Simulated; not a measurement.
# Calculated records

```
! title: 1T-TaSTe monolayer in a perpendicular field
! method: plane-wave DFT, PBE-D4, built-in PAW (and 1 further level or step)
! program: unnamed code
! settings of one run: cutoff 420 eV, 12×12×1 k-mesh, smearing width 0.02585 eV, 1 layers, stack 1T-TaSTe monolayer, PAW set soft 2
! cost: 9 runs, 8.9 min in all on 2 threads of Arm Neoverse N1, shared host (the runs of this entry)
! notes: The program’s warnings: xc potential rough in thin density. There is no gap over 0.03 eV, with or without the field. The first relaxation ran with spin and lost its moment, and the later runs have none; other magnetic states were not tried. Spin-orbit coupling is left out, which matters for the bands of elements this heavy.
! gap without field: none
! work function, upper face: 4.91 eV
! step between the vacuum levels: 0.828 eV
! equivalent conductor thickness, atoms held: 5.65 Å
CELL_PARAMETERS angstrom
3.50633 0.00000 0.00000
-1.75316 3.03657 0.00000
0.00000 0.00000 21.34815
ATOMIC_POSITIONS crystal
Te 0.66667 0.33333 0.42158
Ta 0.00000 0.00000 0.51249
S 0.33333 0.66667 0.57842
```

[Logs are printed without paths, hosts, clocks, repeated set-up lines and the standing remarks that a program may print on its own settings, such as how far it seeks lower states.]

[Hosts, paths, dates, database ids (printed as entryN), source tags and the programs' standing remarks are cut or masked in the printed files.]

[Maps of the electrostatic potential energy from the program leave out the sawtooth potential of an applied field or a dipole correction, so their vacuum need not be flat; planar profiles and work functions include it.]
